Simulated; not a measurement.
# What other settings do to the phonons of TePtSe monolayer, Janus, part 2 of 2

Which inputs matter for the phonons of TePtSe monolayer, Janus, and which break the run?

DFT PBEsol, scalar-relativistic, plane waves, PAW; PAW set soft_1.

So far, highest frequency on the path or at a solved wavevector (cm⁻¹): step 3 (the dispersion) 209.

## 4. Test: finite displacements in a 5×5×3 supercell

The change under test: finite displacements in a 5×5×3 supercell. Against the base run the input also has no typed dielectric and Born tensors and a cap on SCF iterations.

This step: DFT PBEsol, scalar-relativistic, plane waves, PAW.

Input file input.yaml:

```yaml
crystal:
  lattice:
    - [3.840585019, 0.0, 0.0]
    - [-1.9202925095, 3.3260441919, 0.0]
    - [0.0, 0.0, 30.0]
  atoms:
    - { symbol: Pt, position: [0.0, 0.0, 0.3336073096] }
    - { symbol: Se, position: [0.3333333333, 0.6666666667, 0.3760466578] }
    - { symbol: Te, position: [0.6666666667, 0.3333333333, 0.2870126994] }
  periodic: [true, true, false]
kpoints:
  mp_grid: { grid: [9, 9, 1] }
hamiltonian:
  xc: pbesol
  pseudopotentials: { kind: paw, paw: { folder: soft_1 }, xc_functional: pbe }
scf:
  occupations: { method: fixed }
  max_iter: 70
output:
  eigenvalues: true
phonons:
  method: fd
  supercell: [5, 5, 3]
  temperatures: { t_max: 1000, t_step: 50 }
  qpath:
    path:
      - [0.0, 0.0, 0.0]
      - [0.5, 0.0, 0.0]
      - [0.33333333, 0.33333333, 0.0]
      - [0.0, 0.0, 0.0]
    npoints: 10
```

The run is started by

```bash
$ dft run input.yaml --threads 4 --pin off --max-ram 16384MiB --backend cpu --events-out ev --progress --plain --runs-dir out
```

Numbers of over 12 decimals in the logs are rounded to 6 here.

Output:

```text
Error: 2 input errors — fix all and re-run
  1. invalid value for `phonons.supercell`: axis 0: the count 5 must divide kpoints.mp_grid.grid dimension 9 — the displaced supercells solve the k-mesh folded onto them, whose points must be the deck's own; the next dimension that the batch's repeats divide is 10
  2. invalid value for `phonons.supercell`: axis 1: the count 5 must divide kpoints.mp_grid.grid dimension 9 — the displaced supercells solve the k-mesh folded onto them, whose points must be the deck's own; the next dimension that the batch's repeats divide is 10
```

Run time: 0.02 s. Hardware: 4 threads of Arm Neoverse V2, shared host; peak memory 0.033 GiB.

The program refused the input before any cycle.

The program's message: “Error: 2 input errors — fix all and re-run
  1. invalid value for `phonons.supercell`: axis 0: the count 5 must divide kpoints.mp_grid.grid dimension 9 — the displaced supercells solve the k-mesh fold …”

The fault put into the input: a supercell that doesn't divide the k mesh.

## 5. Test: symmetry off

The change under test: symmetry off. The result should not change, only the cost. Against the base run the input also has no typed dielectric and Born tensors and no q mesh.

This step: DFT PBEsol, scalar-relativistic, plane waves, PAW; PAW set soft_1.

input.yaml, the sections that differ from step 4:

```yaml
crystal:
  lattice:
    - [3.840585019, 0.0, 0.0]
    - [-1.9202925095, 3.3260441919, 0.0]
    - [0.0, 0.0, 30.0]
  atoms:
    - { symbol: Pt, position: [0.0, 0.0, 0.3336073096] }
    - { symbol: Se, position: [0.3333333333, 0.6666666667, 0.3760466578] }
    - { symbol: Te, position: [0.6666666667, 0.3333333333, 0.2870126994] }
  symmetry: { detect: false }
  periodic: [true, true, false]
scf:
  occupations: { method: fixed }
phonons:
  method: dfpt
# kpoints, hamiltonian, output: as in step 4
```

Output:

```text
[...]
Crystal: 3 atoms, lattice volume = 383.219 Å³
Basis set: ecut = 420 eV, 7493 PW (Γ), exchange–correlation on 54×54×432 points (8 copies of the dense FFT grid, shifted against one another)
Bands: 30, of which v1, the nominal top of the filled ones, is band 25 counted from 1 (24 counted from 0)
Symmetry: 1 space group operations
k-points: 41 of 81 (time reversal used)
[...]
SCF iter   1: F=—  HF=-24712.900638 eV  |F-HF|=—  |Δ(HF+E_count)|=         —  Δρ=2.93e-2  dr2=3.84e0  ethr=3.10e-3  ⟨swp⟩=7.1  Hψ=5484  notcnv=0  defer=121
[...]
SCF iter  14: F=-24712.143151 eV  HF=-24712.143151 eV  |F-HF|=8.00e-11  |Δ(HF+E_count)|=  3.42e-10  Δρ=5.41e-8  dr2=3.58e-11  ethr=1.00e-12  ⟨swp⟩=30.3  Hψ=13164  notcnv=0
SCF 1 converged in 14 iterations: F = -24712.143151 eV  dr2 = 3.58e-11
[...]
SCF converged after 14 iterations
Free energy (F): -24712.143151 eV
[...]
Internal energy: -24712.143151 eV  (E = F + TS)
E sigma→0 (E₀):  -24712.143151 eV
Fermi energy:    -5.241831 eV
[...]
--- Band table (eV; the first three rows and the last of 41) ---
  k-point 0: bands = [... 21 lower, -6.9554, -5.8385, -5.2418, -5.2418, -2.4352, -2.4352, -1.3510 (-1.3512°), -0.3729, ... 1 higher]
  k-point 1: bands = [... 21 lower, -7.2189, -5.7494, -5.4349, -5.3085, -3.3210, -2.6467, -0.9480 (-0.9486°), -0.0479, ... 1 higher]
  k-point 2: bands = [... 21 lower, -7.7127, -6.0674, -5.6646, -5.4477, -4.2163, -2.8789, -0.3560 (-0.3563°), -0.2672, ... 1 higher]
  k-point 40: bands = [... 21 lower, -7.8842, -7.4395, -6.8631, -6.1011, -3.6739, -3.1710, -0.8509, 0.8730, ... 1 higher]
  ° read free of the cell's end (the report's vacuum.weakly_bound_levels)
[...]
k mesh reduced under 1 symmetry operation, with k and −k counted as one. Each operation leaves every solved perturbation unchanged. A smaller set is not used because the run's symmetry group and k mesh have no further operation
  ASR residual: 1.962e-4 → 0.000e0 eV/Å²; symmetrization residual: 4.545e-5 eV/Å²
  ASR residual per site (eV/Å²): 1.96e-4 1.01e-4 7.76e-5
  Γ frequencies (cm⁻¹): 0.00 0.00 0.00 151.59 151.59 173.50 198.49 198.49 209.41
  non-analytic LO–TO correction: not included (Born effective charges unavailable; polar crystals: no LO–TO splitting at Γ)
```

Wall time 2.5 min (4 threads); peak memory 1.9 GiB; 9.6 min of CPU time.

This step gave:

```yaml
sum_rule_residual_before_enforcement: 1.96e-4 eV/Å²
```

Without the LO-TO term. Patterns of degenerate modes are one choice out of their space. Modes at Γ, with each element's share of the kinetic energy:

| mode | frequency (cm⁻¹) | symmetry | Pt % | Se % | Te % |
| --- | --- | --- | --- | --- | --- |
| 1 | 0.0 | acoustic | 49 | 20 | 32 |
| 2 | 0.0 | acoustic | 49 | 20 | 32 |
| 3 | 0.0 | acoustic | 49 | 20 | 32 |
| 4 | 151.6 | E | 2 | 47 | 51 |
| 5 | 151.6 | E | 2 | 47 | 51 |
| 6 | 173.5 | A1 | 10 | 26 | 64 |
| 7 | 198.5 | E | 49 | 33 | 17 |
| 8 | 198.5 | E | 49 | 33 | 17 |
| 9 | 209.4 | A1 | 41 | 54 | 5 |

With symmetry off the modes at Γ move by less than 0.1 cm⁻¹.

## 6. Test: Methfessel-Paxton smearing 0.05 eV

The change under test: Methfessel-Paxton smearing 0.05 eV. Smearing changes how the states near the Fermi level or the gap screen a displacement. Against the base run the input also has a 2×2×1 q mesh, no typed dielectric and Born tensors and a 10×10×1 k mesh.

Changes to input.yaml since step 5:

```diff
@@ -9,6 +9,5 @@
     - { symbol: Te, position: [0.6666666667, 0.3333333333, 0.2870126994] }
-  symmetry: { detect: false }
   periodic: [true, true, false]
 kpoints:
-  mp_grid: { grid: [9, 9, 1] }
+  mp_grid: { grid: [10, 10, 1] }
 hamiltonian:
@@ -17,3 +16,3 @@
 scf:
-  occupations: { method: fixed }
+  occupations: { method: methfessel_paxton, width: 0.05 }
 output:
@@ -22 +21,10 @@
   method: dfpt
+  qmesh: [2, 2, 1]
+  temperatures: { t_max: 1000, t_step: 50 }
+  qpath:
+    path:
+      - [0.0, 0.0, 0.0]
+      - [0.5, 0.0, 0.0]
+      - [0.33333333, 0.33333333, 0.0]
+      - [0.0, 0.0, 0.0]
+    npoints: 10
```

Output:

```text
[...]
Crystal: 3 atoms, lattice volume = 383.219 Å³
Basis set: ecut = 420 eV, 7493 PW (Γ), exchange–correlation on 54×54×432 points (8 copies of the dense FFT grid, shifted against one another)
Bands: 30, of which v1, the nominal top of the filled ones, is band 25 counted from 1 (24 counted from 0)
Symmetry: 6 space group operations
k-points: 14 of 100 (time reversal used)
[...]
SCF iter   1: F=—  HF=-24712.898064 eV  |F-HF|=—  |Δ(HF+E_count)|=         —  Δρ=2.95e-2  dr2=3.90e0  ethr=3.10e-3  ⟨swp⟩=15.8  Hψ=2993  notcnv=0
[...]
SCF iter  15: F=-24712.143195 eV  HF=-24712.143195 eV  |F-HF|=6.18e-11  |Δ(HF+E_count)|=  1.49e-10  S|Δr|=    0.00e0  Δρ=7.35e-9  dr2=6.99e-13  ethr=1.00e-12  ⟨swp⟩=24.3  Hψ=2986  notcnv=0
SCF 1 converged in 15 iterations: F = -24712.143195 eV  dr2 = 6.99e-13
[...]
SCF converged after 15 iterations
Stability not checked: this state was not tested for a lower state beside it, because cold or Methfessel-Paxton smearing, or corrected tetrahedra, fill the levels in a way that the test cannot read (fill_not_monotonic; see scf.lower_state_search)
Free energy (F): -24712.143195 eV
[...]
Internal energy: -24712.143195 eV  (E = F + TS)
E sigma→0 (E₀):  -24712.143195 eV
Fermi energy:    -4.733967 eV
Step filling:    the computed levels leave a gap of 1.0222 eV = 20.4 smearing widths at the electron count; against every level under it full and every level over it empty, smearing changes F+E_penalty+E_count by +4.02e-46 meV and its σ→0 estimate by -2.07e-44 meV
[...]
--- Band table (eV; the first three rows and the last of 14) ---
  k-point 0: bands = [... 21 lower, -6.9574, -5.8395, -5.2437, -5.2437, -2.4372, -2.4372, -1.3525 (-1.3526°), -0.3742, ... 1 higher]
  k-point 1: bands = [... 21 lower, -7.1718, -5.7573, -5.4201, -5.2948, -3.1960, -2.6165, -1.0097 (-1.0102°), -0.0941, ... 1 higher]
  k-point 2: bands = [... 21 lower, -7.6370, -5.9594, -5.5636, -5.4014, -4.1540, -2.8557, -0.4303 (-0.4318°), -0.1514, ... 1 higher]
  k-point 13: bands = [... 21 lower, -8.1970, -7.5916, -6.8147, -6.3905, -4.2215, -3.3833, -0.1583, 1.4668, ... 1 higher]
  ° read free of the cell's end (the report's vacuum.weakly_bound_levels)
[...]
ASR residual: 7.832e-5 → 0.000e0 eV/Å²; symmetrization residual: 6.113e-5 eV/Å²
  ASR residual per site (eV/Å²): 5.38e-5 7.71e-5 7.83e-5
  Γ frequencies (cm⁻¹): 0.00 0.00 0.00 151.62 151.62 173.43 198.62 198.62 209.48
--- Phonons (arbitrary-q DFPT): 2 irreducible q on the 2×2×1 mesh ---
[...]
interpolated dispersion: 31 rows × 9 modes
[...]
zero-point energy: 0.080302 eV/cell   skipped modes (ω ≤ 0): 3   left out of the sums: 8.33e-4 of the cell's modes: C_V's classical limit lies that fraction below 3 k_B per atom; for a crystal, a wire or a layer, F and S can be off by more, and a phonons.interpolated_qmesh denser along its periods is the remedy for the sampling
```

The job ended after 2.5 min (4 threads; peak memory 1.6 GiB).

Numbers from this step:

```
gap on the k-mesh                                          : 1.022 eV
sum-rule residual before enforcement                       : 7.83e-5 eV/Å²
lowest frequency on the path                               : 0 cm⁻¹
highest frequency on the path or at a solved wavevector    : 209.5 cm⁻¹
mean frequency                                             : 144 cm⁻¹
highest optical mode at the zone centre (no LO-TO term)    : 209.5 cm⁻¹
lowest mode on the q mesh (acoustic modes at Γ apart)      : 65.22 cm⁻¹
zero-point energy per atom                                 : 26.77 meV
heat capacity at 300 K                                     : 23.83 J/(mol atoms K)
vibrational entropy at 300 K                               : 37.55 J/(mol atoms K)
edges of the widest gap between branches, on path and mesh : 124.7, 144.5 cm⁻¹
```

Frequencies (cm⁻¹) solved at each irreducible wavevector; negative means imaginary. Frequencies by wavevector, by row:

| q in reciprocal lattice units | star | mode 1 | mode 2 | mode 3 | mode 4 | mode 5 | mode 6 | mode 7 | mode 8 | mode 9 |
| --- | --- | --- | --- | --- | --- | --- | --- | --- | --- | --- |
| 0 0 0 | 1 | 0 | 0 | 0 | 151.6 | 151.6 | 173.4 | 198.6 | 198.6 | 209.5 |
| 0 -0.5 0 | 3 | 65.2 | 80.7 | 124.7 | 144.5 | 157.8 | 175.1 | 187.9 | 194.4 | 205.2 |

Without the LO-TO term. Patterns of degenerate modes are one choice out of their space. Modes at Γ, with each element's share of the kinetic energy:

| mode | frequency (cm⁻¹) | symmetry | Pt % | Se % | Te % |
| --- | --- | --- | --- | --- | --- |
| 1 | 0.0 | acoustic | 49 | 20 | 32 |
| 2 | 0.0 | acoustic | 49 | 20 | 32 |
| 3 | 0.0 | acoustic | 49 | 20 | 32 |
| 4 | 151.6 | E | 2 | 47 | 51 |
| 5 | 151.6 | E | 2 | 47 | 51 |
| 6 | 173.4 | A1 | 10 | 27 | 63 |
| 7 | 198.6 | E | 49 | 33 | 17 |
| 8 | 198.6 | E | 49 | 33 | 17 |
| 9 | 209.5 | A1 | 41 | 54 | 5 |

With Methfessel-Paxton smearing 0.05 eV the modes at Γ move by up to 0.1 cm⁻¹. The gap is many times the width, so the smearing changes the occupations by next to nothing.

## 7. What came out

* highest optical mode at the zone centre (no LO-TO term), base: 209 cm⁻¹
* lowest optical zone-centre mode, base: 152 cm⁻¹
* highest optical mode at the zone centre (no LO-TO term), symmetry off: 209 cm⁻¹
* lowest optical zone-centre mode, symmetry off: 152 cm⁻¹
* highest optical mode at the zone centre (no LO-TO term), Methfessel-Paxton smearing 0.05 eV: 209 cm⁻¹
* lowest optical zone-centre mode, Methfessel-Paxton smearing 0.05 eV: 152 cm⁻¹

In words: With finite displacements in a 5×5×3 supercell the run was refused at the start: a supercell that doesn't divide the k mesh. With symmetry off the modes at Γ move by less than 0.1 cm⁻¹. With Methfessel-Paxton smearing 0.05 eV the modes at Γ move by up to 0.1 cm⁻¹. The gap is many times the width, so the smearing changes the occupations by next to nothing. In a sheet or slab the interpolated bending branch near Γ is rough, since the rotational sum rule isn't imposed. Dielectric tensors refer to the cell with its vacuum. The program warns that the interpolation holds no quadrupole term, so branches close to Γ can be off in this crystal. Spin-orbit coupling is left out, which can matter for the heavy elements here. The PAW files were made for PBE and serve the other functionals too. The starting cell was built on a prototype and not taken from a measurement. These are harmonic frequencies at zero temperature: anharmonic shifts, linewidths and thermal expansion are left out.

[Logs are printed without paths, hosts, clocks, repeated set-up lines and the standing remarks that a program may print on its own settings, such as how far it seeks lower states.]

[Hosts, paths, dates, database ids (printed as entryN), source tags and the programs' standing remarks are cut or masked in the printed files.]
